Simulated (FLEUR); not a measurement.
## Collinear magnetic orders of CrCoGe with FLEUR

Aim: find out whether CrCoGe carries moments, and which collinear order costs least.

Method: PBEsol; all-electron FLAPW, Dirac cores, scalar-relativistic bands, in FLEUR MaX-R8.1.

## Step 1: The starting structure

It takes space group P6_3/mmc (No. 194, hexagonal). Conventional cell: a = 4.092 Å, b = 4.092 Å, c = 5.145 Å, α = 90.00°, β = 90.00°, γ = 120.00°. Nearest to Cr lie 2 Cr at 2.57 Å and 6 Co at 2.69 Å and 6 Ge at 2.69 Å. Nearest to Co lie 5 Ge at 2.36 to 2.57 Å and 6 Cr at 2.69 Å. Nearest to Ge lie 5 Co at 2.36 to 2.57 Å and 6 Cr at 2.69 Å. Farther neighbours are not listed.

Coordinates:

```xyz
6
Lattice="4.0920 0.0000 0.0000 -2.0460 3.5438 0.0000 0.0000 0.0000 5.1450" Properties=species:S:1:pos:R:3 pbc="T T T"
Cr    0.0000    0.0000    0.0000
Cr    0.0000    0.0000    2.5725
Co    0.0000    2.3625    1.2862
Co    2.0460    1.1813    3.8587
Ge    0.0000    2.3625    3.8587
Ge    2.0460    1.1813    1.2862
```

## Step 2: Order 1, typed as ferro ++++

The parallel start is the test of whether parallel moments hold.

inpgen writes inp.xml from crystal.txt; cutoffs, mixing, functional, smearing and local orbitals are then set in the file. The k list default-1 (kpts.xml, not shown) is a Γ-centred 8×8×8 mesh; where the ranks do not divide the number of points, some are split in two of half the weight.

The input, inp.xml:

```
<?xml version="1.0" encoding="UTF-8" standalone="no"?>
<fleurInput fleurInputVersion="0.39">
   <comment>
      CrCoGe
   </comment>
   <calculationSetup>
      <cutoffs Kmax="3.76" Gmax="11.3" GmaxXC="11.3" numbands="0"/>
      <scfLoop itmax="90" minDistance="0.00002" maxIterBroyd="15" imix="Anderson" alpha="0.05" precondParam="0.0" spinf="2.0" sdNocoIR="T"/>
      <coreElectrons ctail="T" frcor="F" kcrel="0" coretail_lmax="0"/>
      <xcFunctional name="PBEs" relativisticCorrections="F"/>
      <magnetism jspins="2"/>
      <soc l_soc="F" theta="0.0" phi="0.0" spav="F"/>
      <expertModes spex="0" secvar="F"/>
      <geometryOptimization l_f="F" forcealpha="1.0" forcemix="BFGS" epsdisp="0.00001" epsforce="0.00001"/>
      <ldaU l_linMix="F" mixParam="0.05" spinf="1.0"/>
   </calculationSetup>
   <cell>
      <bzIntegration valenceElectrons="90.0" mode="hist" fermiSmearingEnergy="0.00183747">
         <kPointListSelection listName="default-1"/>
         <xi:include xmlns:xi="http://www.w3.org/2001/XInclude" href="kpts.xml"> </xi:include>
      </bzIntegration>
      <xi:include xmlns:xi="http://www.w3.org/2001/XInclude" href="sym.xml"> </xi:include>
      <bulkLattice scale="1.0">
         <bravaisMatrix>
            <row-1>    7.7327593018820959     0.0000000000000000     0.0000000000000000</row-1>
            <row-2>   -3.8663796509315995     6.6967659967716555     0.0000000000000000</row-2>
            <row-3>    0.0000000000000000     0.0000000000000000     9.7226409110669980</row-3>
         </bravaisMatrix>
      </bulkLattice>
   </cell>
   <atomSpecies>
      <species name="Chromium (2.501" element="Cr" atomicNumber="24">
         <mtSphere radius="2.37" gridPoints="783" logIncrement="0.015"/>
         <atomicCutoffs lmax="8" lnonsphr="6"/>
         <electronConfig flipSpins="F">
            <coreConfig>(1s1/2) (2s1/2) (2p1/2) (2p3/2)</coreConfig>
            <valenceConfig>(3s1/2) (3p1/2) (3p3/2) (4s1/2) (3d3/2) (3d5/2)</valenceConfig>
            <stateOccupation state="(4s1/2)" spinUp="0.5" spinDown="0.5"/>
            <stateOccupation state="(3d3/2)" spinUp="1.0" spinDown="1.0"/>
            <stateOccupation state="(3d5/2)" spinUp="2.7505" spinDown="0.2495"/>
         </electronConfig>
         <energyParameters s="4" p="4" d="3" f="4"/>
         <lo type="SCLO" l="0" n="3" eDeriv="0"/>
         <lo type="SCLO" l="1" n="3" eDeriv="0"/>
      </species>
      <species name="Cobalt (Co2.000" element="Co" atomicNumber="27">
         <mtSphere radius="2.18" gridPoints="721" logIncrement="0.017"/>
         <atomicCutoffs lmax="8" lnonsphr="6"/>
         <electronConfig flipSpins="F">
            <coreConfig>(1s1/2) (2s1/2) (2p1/2) (2p3/2)</coreConfig>
            <valenceConfig>(3s1/2) (3p1/2) (3p3/2) (4s1/2) (3d3/2) (3d5/2)</valenceConfig>
            <stateOccupation state="(3d3/2)" spinUp="1.5" spinDown="1.3"/>
            <stateOccupation state="(3d5/2)" spinUp="3.0" spinDown="1.2"/>
         </electronConfig>
         <energyParameters s="4" p="4" d="3" f="4"/>
         <lo type="SCLO" l="0" n="3" eDeriv="0"/>
         <lo type="SCLO" l="1" n="3" eDeriv="0"/>
      </species>
      <species name="Germanium (Ge)" element="Ge" atomicNumber="32">
         <mtSphere radius="2.18" gridPoints="721" logIncrement="0.017"/>
         <atomicCutoffs lmax="8" lnonsphr="6"/>
         <electronConfig flipSpins="F">
            <coreConfig>(1s1/2) (2s1/2) (2p1/2) (2p3/2) (3s1/2) (3p1/2) (3p3/2)</coreConfig>
            <valenceConfig>(4s1/2) (3d3/2) (3d5/2) (4p1/2) (4p3/2)</valenceConfig>
            <stateOccupation state="(4p1/2)" spinUp="0.333333" spinDown="0.333333"/>
            <stateOccupation state="(4p3/2)" spinUp="0.666667" spinDown="0.666667"/>
         </electronConfig>
         <energyParameters s="4" p="4" d="3" f="4"/>
      </species>
   </atomSpecies>
   <atomGroups>
      <atomGroup species="Chromium (2.501">
         <relPos label="                   1">.0000000000 .0000000000 .0000000000</relPos>
         <relPos label="                   2">.0000000000 .0000000000 1.000/2.000</relPos>
         <force calculate="T" relaxXYZ="TTT"/>
      </atomGroup>
      <atomGroup species="Cobalt (Co2.000">
         <relPos label="                   3">1.000/3.000 -1.000/3.000 1.000/4.000</relPos>
         <relPos label="                   4">-1.000/3.000 1.000/3.000 -1.000/4.000</relPos>
         <force calculate="T" relaxXYZ="TTT"/>
      </atomGroup>
      <atomGroup species="Germanium (Ge)">
         <relPos label="                   5">1.000/3.000 -1.000/3.000 -1.000/4.000</relPos>
         <relPos label="                   6">-1.000/3.000 1.000/3.000 1.000/4.000</relPos>
         <force calculate="T" relaxXYZ="TTT"/>
      </atomGroup>
   </atomGroups>
   <output dos="F" band="F" slice="F">
      <bandDOS minEnergy="-.5*Htr" maxEnergy="0.5*Htr" sigma="0.015" storeEVData="T"/>
      <plotting iplot="0" polar="F">
         <plot TwoD="T" vec1="  1.0  0.0  0.0" vec2="  0.0  1.0  0.0" vec3="  0.0  0.0  1.0" zero="  0.0  0.0  0.0" file="plot"/>
      </plotting>
      <moessbauerParams electricFieldGradient="F" isomerShift="F" coreHyperfine="F" valenceHyperfine="F"/>
   </output>
</fleurInput>
```

The input, crystal.txt:

```
CrCoGe
&input film=F cartesian=F /
4.09200000001  0.00000000000  0.00000000000
-2.04600000000  3.54377595229  0.00000000000
0.00000000000  0.00000000000  5.14500000000
1.8897261246
1.0 1.0 1.0

6
24 0.00000000000  0.00000000000  0.00000000000 : 2.501
24 0.00000000000  0.00000000000  0.50000000000 : 2.501
27 0.33333333333  0.66666666667  0.25000000000 : 2.000
27 0.66666666667  0.33333333333  0.75000000000 : 2.000
32 0.33333333333  0.66666666667  0.75000000000
32 0.66666666667  0.33333333333  0.25000000000

&kpt div1=8 div2=8 div3=8 gamma=T /
```

On the command line:

```sh
OMP_NUM_THREADS=1 inpgen -f crystal.txt > inpgen.log  # inp.xml is then edited as shown
OMP_NUM_THREADS=1 mpirun -n 4 fleur_MPI > fleur.log
```

What it wrote:

```text
Welcome to FLEUR        (www.flapw.de)
      MaX-Release 8.1          (www.max-centre.eu)

 ========== k-point set info ==========
 Selected k-point list: default-1
 k-point list type: mesh
 0 x 0 x 0
 Number of k points: 52

 ------------Calculation Setup---------------------------
 Number of MPI-tasks      :            4
 Number of PE/node        :            4
 Number of OMP-threads    :            1
 k-points in parallel     :            4
 pe's per k-point         :            1
 No of k-point loops      :           13
 Eigenvalue solver        :       lapack
 Number of basis functions:          496
 Approximate size of matrices (H+S) per k-point:         0.004 GB
 --------------------------------------------------------
 Iteration:     1   Distance:      57.36982258 me/bohr^3
 Iteration:     2   Distance:      27.57617718 me/bohr^3
 Iteration:     3   Distance:      29.41334057 me/bohr^3
 Iteration:     4   Distance:      37.12819607 me/bohr^3
 Iteration:     5   Distance:      18.44839170 me/bohr^3
 Iteration:     6   Distance:      22.35399098 me/bohr^3
 Iteration:     7   Distance:      11.20543597 me/bohr^3
 Iteration:     8   Distance:       8.42337218 me/bohr^3
 Iteration:     9   Distance:      12.23939104 me/bohr^3
 Iteration:    10   Distance:      10.25163231 me/bohr^3
[... 19 iterations left out ...]
 Iteration:    30   Distance:       0.00154248 me/bohr^3
 Iteration:    31   Distance:       0.00098018 me/bohr^3
 Iteration:    32   Distance:       0.00081117 me/bohr^3
 Iteration:    33   Distance:       0.00067379 me/bohr^3
 Iteration:    34   Distance:       0.00027149 me/bohr^3
 Iteration:    35   Distance:       0.00012491 me/bohr^3
 Iteration:    36   Distance:       0.00009372 me/bohr^3
 Iteration:    37   Distance:       0.00005295 me/bohr^3
 Iteration:    38   Distance:       0.00003078 me/bohr^3
 Iteration:    39   Distance:       0.00001555 me/bohr^3

 ********************************************************************
 Run finished successfully
 Stop message:
   all done
 ********************************************************************

--- out.xml (last complete iteration) ---
<iteration numberForCurrentRun="   39" overallNumber="   39">
         [... left out ...]
         <bandgap value="0.0030284315" units="eV"/>
         <sumValenceSingleParticleEnergies value="-55.2745093994" units="Htr"/>
         <FermiEnergy value="0.3977976661" units="Htr"/>
         <valenceDensity>
            <mtCharges spin="1">
               <mtCharge atomType="1" total="7.2987336" s="1.1479583" p="3.1677174" d="2.9646389" f="0.0149711"/>
               <mtCharge atomType="2" total="8.1897117" s="1.1608930" p="3.1594263" d="3.8601905" f="0.0076079"/>
               <mtCharge atomType="3" total="6.0285342" s="0.4826046" p="0.5341518" d="4.9967653" f="0.0119880"/>
            </mtCharges>
            <mtCharges spin="2">
               <mtCharge atomType="1" total="5.4740734" s="1.1372543" p="3.1483067" d="1.1721614" f="0.0134803"/>
               <mtCharge atomType="2" total="7.6871853" s="1.1652914" p="3.1594550" d="3.3547975" f="0.0064793"/>
               <mtCharge atomType="3" total="6.0827490" s="0.4914410" p="0.5902154" d="4.9889175" f="0.0098294"/>
            </mtCharges>
            <spinDependentCharge spin="1" total="47.3453240" interstitial="4.3113650" mtSpheres="43.0339589"/>
            <spinDependentCharge spin="2" total="42.6546760" interstitial="4.1666606" mtSpheres="38.4880154"/>
            <totalCharge value="90.0000000000"/>
         </valenceDensity>
         [... left out ...]
         <allElectronCharges>
            <spinDependentCharge spin="1" total="85.3453240" interstitial="4.3125005" mtSpheres="81.0328235"/>
            <spinDependentCharge spin="2" total="80.6546760" interstitial="4.1678020" mtSpheres="76.4868740"/>
            <totalCharge value="165.9999999799"/>
         </allElectronCharges>
         <magneticMomentsInMTSpheres units="muBohr">
            <globalMagMoment atomType="1" vec="0.00000   0.00000   1.82466"/>
            <localMagMoment atomType="1" vec="0.00000   0.00000   1.82466"/>
            <globalMagMoment atomType="2" vec="0.00000   0.00000   0.50253"/>
            <localMagMoment atomType="2" vec="0.00000   0.00000   0.50253"/>
            <globalMagMoment atomType="3" vec="0.00000   0.00000  -0.05421"/>
            <localMagMoment atomType="3" vec="0.00000   0.00000  -0.05421"/>
         </magneticMomentsInMTSpheres>
         <moessbauerParams unitsHFF="kG" unitsIS="e/bohr^3" unitsEFG="Htr/bohr^2">
         </moessbauerParams>
         <totalEnergy value="    -9079.3322592242" units="Htr">
            <sumOfEigenvalues value="    -5220.7594833903">
               <coreElectrons value="-5165.4849739909"/>
               <valenceElectrons value="-55.2745093994"/>
            </sumOfEigenvalues>
            <densityCoulombPotentialIntegral value="-13969.2796237504"/>
            <densityEffectivePotentialIntegral value="-14452.8175018271"/>
            <chargeDenXCDenIntegral value="-368.9725767285"/>
            <FockExchangeEnergyValence value="0.0000000000"/>
            <FockExchangeEnergyCore value="0.0000000000"/>
            <atomTypeDependentContributions atomType="1">
               <electronNucleiInteractionDifferentMTs value="2498.5853573913"/>
               <MadelungTerm value="-20.8513205328"/>
            </atomTypeDependentContributions>
            <atomTypeDependentContributions atomType="2">
               <electronNucleiInteractionDifferentMTs value="3333.8932721526"/>
               <MadelungTerm value="-23.0149079459"/>
            </atomTypeDependentContributions>
            <atomTypeDependentContributions atomType="3">
               <electronNucleiInteractionDifferentMTs value="5044.9722923241"/>
               <MadelungTerm value="-36.4607387107"/>
            </atomTypeDependentContributions>
            <tkbTimesEntropy value="0.0016094657"/>
            <freeEnergy value="-9079.3338686899"/>
            <extrapolationTo0K value="-9079.3330639570"/>
         </totalEnergy>
         <densityConvergence units="me/bohr^3">
            <chargeDensity spin="1" distance="0.0000083906"/>
            <chargeDensity spin="2" distance="0.0000108365"/>
            <overallChargeDensity distance="0.0000115731"/>
            <spinDensity distance="0.0000155475"/>
         </densityConvergence>
      </iteration>
```

Run time: 3.7 min. Hardware: 4 MPI ranks of Arm Neoverse N1, shared host; peak memory 0.28 GiB; 14 min of CPU time.

Spin moment in the muffin-tin sphere by atom:

```csv
atom,spin moment in the muffin-tin sphere (μB)
Cr1,1.82
Cr2,1.82
Co3,0.50
Co4,0.50
Ge5,-0.05
Ge6,-0.05
```

This step gave:

- free energy: -247061.2608 eV
- program's band gap on this mesh (in a metal only a level spacing): 0.003028 eV
- magnetization: 4.691 μB
- final state: ferromagnetic, with opposed induced moments

After 39 cycles the largest moment stands at 1.82 μB.

(Part 1 of 3 ends here.)

[Logs and program files are shortened in this print: banners, set-up blocks, solver, clock and traceback lines can be left out without a mark of their own.]

[Logs are printed without paths, hosts, clocks, repeated set-up lines and the standing remarks that a program may print on its own settings, such as how far it seeks lower states.]

[Hosts, paths, dates, database ids (printed as entryN), source tags and the programs' standing remarks are cut or masked in the printed files.]

[Where a cell is said to come from a database of computed structures, the database is the Materials Project.]
